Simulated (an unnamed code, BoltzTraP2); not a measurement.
**Strain and the band edges of BeCdO2 (invented, CuAu-ordered zincblende type)**

Aim: how do the band edges of BeCdO2 (invented, CuAu-ordered zincblende type) move and split under small strains? The cell was relaxed beforehand at this level; its volume lies 6.8 % under that of the starting entry.

Calculated with the unnamed code; DFT PBE, scalar-relativistic, plane waves, PAW.

## 1. The starting structure

The structure is tetragonal, space group P-4m2 (No. 115). Conventional cell: a = 3.017 Å, b = 3.017 Å, c = 4.852 Å, α = 90.00°, β = 90.00°, γ = 90.00°. Nearest to Be lie 4 O at 1.72 Å. Nearest to Cd lie 4 O at 2.19 Å. Nearest to O lie 2 Be at 1.72 Å and 2 Cd at 2.19 Å. Farther neighbours and most contacts between anions are not listed.

## 2. Tight relaxation

The runs that follow take small differences, which need a base closer to rest than an ordinary relaxation gives.

input.yaml

```yaml
crystal:
  lattice:
    - [3.016694875, 0.0, 0.0]
    - [0.0, 3.016694875, 0.0]
    - [0.0, 0.0, 4.8515705673]
  atoms:
    - { symbol: Be, position: [0.0, 0.0, 0.0] }
    - { symbol: Cd, position: [0.5, 0.5, 0.5] }
    - { symbol: O, position: [0.0, 0.5, 0.1718669655] }
    - { symbol: O, position: [0.5, 0.0, 0.8281330345] }
kpoints:
  mp_grid: { grid: [10, 10, 6] }
hamiltonian:
  xc: pbe
scf:
  occupations: { method: fixed }
output:
  forces: true
  stress: true
  eigenvalues: true
relax:
  adjacent_minimum: "off"
  f_tol: 0.001
  max_steps: 60
  cell: { stress_tol: 0.01 }
```

Launch:

```bash
dft run input.yaml --threads 2 --pin off --max-ram 5120MiB --backend cpu --events-out ev --progress --plain --runs-dir out
```

Numbers of over 12 decimals in the logs are rounded to 6 here.

The program printed:

```text
Engine: dft, x86_64-unknown-linux-gnu
Pseudopotentials: kind: paw
Pseudopotential: Be, paw, valence charge 2, recommended cutoff 420 eV (normal), Be.paw
Pseudopotential: Cd, paw, valence charge 20, recommended cutoff 420 eV (normal), Cd.paw
Pseudopotential: O, paw, valence charge 6, recommended cutoff 420 eV (normal), O.paw
Functional definition: PBE
  parameter kappa = 0.804
[...]
F+E_penalty+E_count = -9483.74779293 eV   max|allowed force component| = 1.056e-4 eV/Å   (the final SCF, on the basis selected at the relaxed cell)
  cell:  # Å, volume = 44.1469 Å³
    - [3.016378, 0.0, 0]
    - [0.0, 3.016378, 0.0]
    - [0, 0.0, 4.852094]
  atoms:
    - { symbol: Be, position: [0, 0.0, 0] }
    - { symbol: Cd, position: [0.500000, 0.500000, 0.5] }
    - { symbol: O, position: [0, 0.500000, 0.171890] }
    - { symbol: O, position: [0.500000, 0.0, 0.828110] }
[key lines of the parts left out:]
SCF converged after 5 iterations
Free energy (F): -9483.747793 eV
Fermi energy:    9.086736 eV
P = ⅓ Tr σ = 0.0007 GPa (0.007 kbar)
```

Elapsed: 5.6 s, on 2 threads of AMD EPYC 9R45, shared host; peak memory 0.45 GiB; 11 s of CPU time.

Little changed from the start: no atom moved by 0.005 Å and no cell edge by 0.1 %.

This step gave:

| Property | Result |
| --- | --- |
| free energy | -9483.7478 eV |
| pressure | 6.60e-4 GPa |
| energy per atom | -2370.9369 eV |
| volume per atom | 11.04 Å³ |
| VBM k | 0, 0, 0 |
| CBM k | 0, 0, 0 |
| gap on the ground-state mesh | 0.9281 eV |
| direct gap on the ground-state mesh | 0.9281 eV |

## 3. Curvature at the band edges

The curvature is taken from levels at small steps around each extremum, in 13 directions and at two step lengths.

input.yaml

```yaml
crystal:
  lattice:
    - [3.0163776584, 0.0, 0.0]
    - [0.0, 3.0163776584, 0.0]
    - [0.0, 0.0, 4.8520935963]
  atoms:
    - { symbol: Be, position: [0.0, 0.0, 0.0] }
    - { symbol: Cd, position: [0.5, 0.5, 0.5] }
    - { symbol: O, position: [0.0, 0.5, 0.1718895411] }
    - { symbol: O, position: [0.5, 0.0, 0.8281104589] }
kpoints:
  mp_grid: { grid: [10, 10, 6] }
hamiltonian:
  xc: pbe
scf:
  occupations: { method: gaussian, width: 0.01 }
  n_extra_bands: 10
output:
  eigenvalues: true
  eigenstates:
    kpoints:
      - [0.0, 0.0, 0.0]
      - [0.003840571, 0.0, 0.0]
      - [0.0, 0.003840571, 0.0]
      - [0.0, 0.0, 0.006177877]
      - [0.002715694, 0.002715694, 0.0]
      - [0.002715694, -0.002715694, 0.0]
      - [0.002715694, 0.0, 0.004368419]
      - [0.002715694, 0.0, -0.004368419]
      [... 151 more points cut here ...]
checkpoint:
  read: start.run
  write: ck
  compress: false
  write_wavefunctions: false
  write_every: 100000
```

The program printed:

```text
Warning: checkpoint.read: basis.xc_grid differs: saved 2, current 1 (points along each axis for each point of the dense box; where the key is left out runs that use forces, runs that use the stress, dielectric runs by a finite field, finite-displacement phonons, runs of phonons.displacement_patterns under a GGA or a meta-GGA, phonons by method: dfpt, dielectric runs by the response, runs on support functions, runs on [...]
[...]
--- Band table (eV; the first three rows and the last of 84) ---
  k-point 0: bands = [... 13 lower, 6.2260, 7.5036, 9.0867, 9.0867, 10.0148, 15.4571, 20.0558, 22.3052, ... 6 higher]
  k-point 1: bands = [... 13 lower, 6.3258, 7.1977, 8.9894, 8.9894, 10.5477, 15.3727, 19.2920, 22.0876, ... 6 higher]
  k-point 2: bands = [... 13 lower, 6.5466, 6.7293, 8.7712, 8.7712, 11.5982, 15.1256, 18.0060, 22.0871, ... 6 higher]
  k-point 83: bands = [... 13 lower, 6.2815, 6.4700, 6.4700, 7.5007, 16.0708, 16.0708, 17.9375, 19.0850, ... 6 higher]
[key lines of the parts left out:]
SCF converged after 7 iterations
Free energy (F): -9483.747778 eV
Fermi energy:    9.550821 eV
```

It took 3.4 s on 2 threads; peak memory 0.43 GiB; 6.7 s of CPU time.

This step gave:

```yaml
gap: 0.9281 eV
least_direct_gap_at_the_extrema: 0.9281 eV
```

Principal masses from central differences at 0.008 and 0.03 1/Å; none where several bands meet, where no mass tensor could be fitted or where the gap at the point is too small for a parabola. Band extrema:

| band | point | k1 | k2 | k3 | valleys in the zone | degeneracy | E - E_VBM (eV) | direct gap there (eV) | m1 (m_e) | m2 (m_e) | m3 (m_e) | DOS mass of one valley (m_e) | conductivity mass (m_e) | non-parabolicity (1/eV) |
| --- | --- | --- | --- | --- | --- | --- | --- | --- | --- | --- | --- | --- | --- | --- |
| conduction | Γ | 0 | 0 | 0 | 1 | 1 | 0.9281 | 0.9281 | 0.195 | 0.195 | 0.286 | 0.222 | 0.218 | - |
| valence | Γ | 0 | 0 | 0 | 1 | 2 | 0 | 0.9281 | - | - | - | - | - | - |
| valence | (0.24,0.24,-0.5) | 0.2416 | 0.2416 | -0.5 | 4 | 1 | -0.1605 | 3.828 | 1.15 | 4.38 | 4.62 | 2.86 | 2.28 | - |

The refined gap is 0.928 eV, within a few meV of the value on the ground-state mesh.

## 4. Strained cell: uniform, +0.5 %

Uniform scaling of the cell gives the volume potentials and the stiffness against it.

The cell differs from the one that the last finished run ended in (a 3.016 → 3.031 Å, b 3.016 → 3.031 Å, c 4.852 → 4.876 Å).

input.yaml

```yaml
crystal:
  lattice:
    - [3.0314595466, 0.0, 0.0]
    - [0.0, 3.0314595466, 0.0]
    - [0.0, 0.0, 4.8763540643]
  atoms:
    - { symbol: Be, position: [0.0, 0.0, 0.0] }
    - { symbol: Cd, position: [0.5, 0.5, 0.5] }
    - { symbol: O, position: [0.0, 0.5, 0.1718895411] }
    - { symbol: O, position: [0.5, 0.0, 0.8281104589] }
kpoints:
  mp_grid: { grid: [8, 8, 4] }
hamiltonian:
  xc: pbe
scf:
  occupations: { method: gaussian, width: 0.01 }
  n_extra_bands: 8
output:
  forces: true
  stress: true
  eigenvalues: true
  eigenstates: { kpoints: [[0.0, 0.0, 0.0], [0.0, 0.0, 0.0]] }
  write_potential: true
  volumetric_format: npy
relax:
  adjacent_minimum: "off"
  f_tol: 0.002
  max_steps: 30
```

The program printed:

```text
[...]
k-point 44: bands = [... 13 lower, 6.0930, 6.2899, 6.2899, 7.2793, 15.7948, 15.7948, 17.5621, 18.8031, ... 4 higher]
--- Relaxed structure (3 steps of the walk, 3 accepted, 0 SCFs on fresh bases) ---
  F+E_penalty+E_count = -9483.74325348 eV   max|allowed force component| = 5.500e-6 eV/Å
  atoms:
    - { symbol: Be, position: [0, 0.0, 0] }
    - { symbol: Cd, position: [0.5, 0.5, 0.500000] }
    - { symbol: O, position: [0, 0.5, 0.172313] }
    - { symbol: O, position: [0.5, 0.0, 0.827687] }
[key lines of the parts left out:]
SCF converged after 6 iterations
Free energy (F): -9483.743253 eV
Fermi energy:    9.309119 eV
P = ⅓ Tr σ = -2.0206 GPa (-20.206 kbar)
```

Wall time 2.4 s (2 threads); peak memory 0.42 GiB.

Hardly anything moved in the relaxation; the energy changed by under 0.2 meV an atom.

A gap read on the k-mesh alone can miss the band edges.

From the run's Fermi level; bands 1 to 17 are filled. Levels at the listed points:

```
k1  k2  k3  band 15 (eV)  band 16 (eV)  band 17 (eV)  band 18 (eV)  band 19 (eV)  band 20 (eV)
 0   0   0        -1.995       -0.4501       -0.4501          0.45         5.866         10.36
 0   0   0        -1.995       -0.4501       -0.4501          0.45         5.866         10.36
```

The pressure is -2.02 GPa.

## 5. Strained cell: uniform, -0.5 %

The opposite sign, so that central differences cancel the even orders.

The cell differs from the one that the last finished run ended in (a 3.031 → 3.001 Å, b 3.031 → 3.001 Å, c 4.876 → 4.828 Å).

input.yaml: that of step 4 with these lines changed.

```diff
@@ -2,5 +2,5 @@
   lattice:
-    - [3.0314595466, 0.0, 0.0]
-    - [0.0, 3.0314595466, 0.0]
-    - [0.0, 0.0, 4.8763540643]
+    - [3.0012957701, 0.0, 0.0]
+    - [0.0, 3.0012957701, 0.0]
+    - [0.0, 0.0, 4.8278331283]
   atoms:
```

The program printed:

```text
[...]
Crystal: 4 atoms, lattice volume = 43.488 Å³
Basis set: ecut = 420 eV, 825 PW (Γ), exchange–correlation on 48×48×72 points (8 copies of the dense FFT grid, shifted against one another)
Bands: 25, of which v1, the nominal top of the filled ones, is band 17 counted from 1 (16 counted from 0)
Symmetry: 8 space group operations
[...]
k-point 44: bands = [... 13 lower, 6.4755, 6.6544, 6.6544, 7.7286, 16.3527, 16.3527, 18.3207, 19.3730, ... 4 higher]
--- Relaxed structure (3 steps of the walk, 3 accepted, 0 SCFs on fresh bases) ---
  F+E_penalty+E_count = -9483.74313456 eV   max|allowed force component| = 8.870e-6 eV/Å
  atoms:
    - { symbol: Be, position: [0, 0.0, 0] }
    - { symbol: Cd, position: [0.500000, 0.500000, 0.5] }
    - { symbol: O, position: [0, 0.500000, 0.171466] }
    - { symbol: O, position: [0.500000, 0.0, 0.828534] }
[key lines of the parts left out:]
SCF converged after 6 iterations
Free energy (F): -9483.743135 eV
Fermi energy:    9.798539 eV
P = ⅓ Tr σ = 2.1606 GPa (21.606 kbar)
```

The job ended after 2.3 s (2 threads; peak memory 0.42 GiB; 4.3 s of CPU time).

Hardly anything moved in the relaxation; the energy changed by under 0.2 meV an atom.

From the run's Fermi level; bands 1 to 17 are filled. Levels at the listed points:

| k1 | k2 | k3 | band 15 (eV) | band 16 (eV) | band 17 (eV) | band 18 (eV) | band 19 (eV) | band 20 (eV) |
| --- | --- | --- | --- | --- | --- | --- | --- | --- |
| 0 | 0 | 0 | -2.101 | -0.4774 | -0.4774 | 0.4773 | 5.946 | 10.66 |
| 0 | 0 | 0 | -2.101 | -0.4774 | -0.4774 | 0.4773 | 5.946 | 10.66 |

The pressure is 2.16 GPa.

## 6. Strained cell: along x, +0.5 %

A stretch along x gives the potentials and stresses for that axis.

The cell differs from the one that the last finished run ended in (a 3.001 → 3.031 Å, b 3.001 → 3.016 Å, c 4.828 → 4.852 Å).

input.yaml: that of step 5 with these lines changed.

```diff
@@ -2,5 +2,5 @@
   lattice:
-    - [3.0012957701, 0.0, 0.0]
-    - [0.0, 3.0012957701, 0.0]
-    - [0.0, 0.0, 4.8278331283]
+    - [3.0314595466, 0.0, 0.0]
+    - [0.0, 3.0163776584, 0.0]
+    - [0.0, 0.0, 4.8520935963]
   atoms:
```

The program printed:

```text
[...]
Crystal: 4 atoms, lattice volume = 44.368 Å³
Basis set: ecut = 420 eV, 849 PW (Γ), exchange–correlation on 48×48×72 points (8 copies of the dense FFT grid, shifted against one another)
Bands: 25, of which v1, the nominal top of the filled ones, is band 17 counted from 1 (16 counted from 0)
Symmetry: 4 space group operations
[...]
--- Relaxed structure (4 steps of the walk, 4 accepted, 0 SCFs on fresh bases) ---
  F+E_penalty+E_count = -9483.74680288 eV   max|allowed force component| = 2.360e-4 eV/Å
  atoms:
    - { symbol: Be, position: [0.0, 0.0, 3.678366512016482e-5] }
    - { symbol: Cd, position: [0.500000, 0.500000, 0.499546] }
    - { symbol: O, position: [0.0, 0.500000, 0.172121] }
    - { symbol: O, position: [0.500000, 0.0, 0.828295] }
[key lines of the parts left out:]
SCF converged after 6 iterations
Free energy (F): -9483.746803 eV
Fermi energy:    9.477463 eV
P = ⅓ Tr σ = -0.6418 GPa (-6.418 kbar)
```

Run time: 4.7 s. Hardware: 2 threads; peak memory 0.45 GiB; 9.1 s of CPU time.

No atom moved by 0.005 Å in the relaxation.

From the run's Fermi level; bands 1 to 17 are filled. Levels at the listed points:

```csv
k1,k2,k3,band 15 (eV),band 16 (eV),band 17 (eV),band 18 (eV),band 19 (eV),band 20 (eV)
0,0,0,-2.036,-0.4793,-0.4544,0.4544,5.884,10.46
0,0,0,-2.036,-0.4793,-0.4544,0.4544,5.884,10.46
```

## 7. Strained cell: along x, -0.5 %

The opposite sign, so that central differences cancel the even orders.

The cell differs from the one that the last finished run ended in (a 3.031 → 3.001 Å).

input.yaml: that of step 6 with these lines changed.

```diff
@@ -2,3 +2,3 @@
   lattice:
-    - [3.0314595466, 0.0, 0.0]
+    - [3.0012957701, 0.0, 0.0]
     - [0.0, 3.0163776584, 0.0]
```

The program printed:

```text
[...]
Crystal: 4 atoms, lattice volume = 43.926 Å³
Basis set: ecut = 420 eV, 829 PW (Γ), exchange–correlation on 48×48×72 points (8 copies of the dense FFT grid, shifted against one another)
Bands: 25, of which v1, the nominal top of the filled ones, is band 17 counted from 1 (16 counted from 0)
Symmetry: 4 space group operations
[...]
--- Relaxed structure (6 steps of the walk, 4 accepted, 0 SCFs on fresh bases) ---
  F+E_penalty+E_count = -9483.74680346 eV   max|allowed force component| = 7.449e-5 eV/Å
  atoms:
    - { symbol: Be, position: [0.0, 0.0, -1.954989091128576e-5] }
    - { symbol: Cd, position: [0.5, 0.5, 0.500455] }
    - { symbol: O, position: [0.0, 0.5, 0.171656] }
    - { symbol: O, position: [0.5, 0.0, 0.827909] }
[key lines of the parts left out:]
SCF converged after 6 iterations
Free energy (F): -9483.746803 eV
Fermi energy:    9.638421 eV
P = ⅓ Tr σ = 0.6591 GPa (6.591 kbar)
```

Run time: 6.7 s. Hardware: 2 threads; peak memory 0.44 GiB; 13 s of CPU time.

No atom moved by 0.005 Å in the relaxation.

From the run's Fermi level; bands 1 to 17 are filled. Levels at the listed points:

| k1 | k2 | k3 | band 15 (eV) | band 16 (eV) | band 17 (eV) | band 18 (eV) | band 19 (eV) | band 20 (eV) |
| --- | --- | --- | --- | --- | --- | --- | --- | --- |
| 0 | 0 | 0 | -2.071 | -0.4857 | -0.4601 | 0.4601 | 5.915 | 10.54 |
| 0 | 0 | 0 | -2.071 | -0.4857 | -0.4601 | 0.4601 | 5.915 | 10.54 |

## 8. Strained cell: along z, +0.5 %

A stretch along z gives the potentials and stresses for that axis.

The cell differs from the one that the last finished run ended in (a 3.001 → 3.016 Å, c 4.852 → 4.876 Å).

input.yaml: that of step 7 with these lines changed.

```diff
@@ -2,5 +2,5 @@
   lattice:
-    - [3.0012957701, 0.0, 0.0]
+    - [3.0163776584, 0.0, 0.0]
     - [0.0, 3.0163776584, 0.0]
-    - [0.0, 0.0, 4.8520935963]
+    - [0.0, 0.0, 4.8763540643]
   atoms:
```

The program printed:

```text
[...]
Crystal: 4 atoms, lattice volume = 44.368 Å³
Basis set: ecut = 420 eV, 849 PW (Γ), exchange–correlation on 48×48×72 points (8 copies of the dense FFT grid, shifted against one another)
Bands: 25, of which v1, the nominal top of the filled ones, is band 17 counted from 1 (16 counted from 0)
Symmetry: 8 space group operations
[...]
k-point 44: bands = [... 13 lower, 6.2063, 6.4147, 6.4147, 7.4321, 15.9569, 15.9569, 17.8233, 19.0113, ... 4 higher]
--- Relaxed structure (3 steps of the walk, 3 accepted, 0 SCFs on fresh bases) ---
  F+E_penalty+E_count = -9483.74670743 eV   max|allowed force component| = 4.328e-6 eV/Å
  atoms:
    - { symbol: Be, position: [0, 0.0, 0] }
    - { symbol: Cd, position: [0.500000, 0.500000, 0.5] }
    - { symbol: O, position: [0, 0.500000, 0.172268] }
    - { symbol: O, position: [0.500000, 0.0, 0.827732] }
[key lines of the parts left out:]
SCF converged after 6 iterations
Free energy (F): -9483.746707 eV
Fermi energy:    9.467346 eV
P = ⅓ Tr σ = -0.7795 GPa (-7.795 kbar)
```

The job ended after 2.3 s (2 threads; peak memory 0.41 GiB; 4.4 s of CPU time).

From the run's Fermi level; bands 1 to 17 are filled. Levels at the listed points:

| k1 | k2 | k3 | band 15 (eV) | band 16 (eV) | band 17 (eV) | band 18 (eV) | band 19 (eV) | band 20 (eV) |
| --- | --- | --- | --- | --- | --- | --- | --- | --- |
| 0 | 0 | 0 | -2.03 | -0.4562 | -0.4562 | 0.4561 | 5.897 | 10.44 |
| 0 | 0 | 0 | -2.03 | -0.4562 | -0.4562 | 0.4561 | 5.897 | 10.44 |

(Continued in part 2 of 2.)

[Launcher and loader lines and one remark on files are left out of these logs.]

[Logs are printed without paths, hosts, clocks, repeated set-up lines and the standing remarks that a program may print on its own settings, such as how far it seeks lower states.]

[Hosts, paths, dates, database ids (printed as entryN), source tags and the programs' standing remarks are cut or masked in the printed files.]
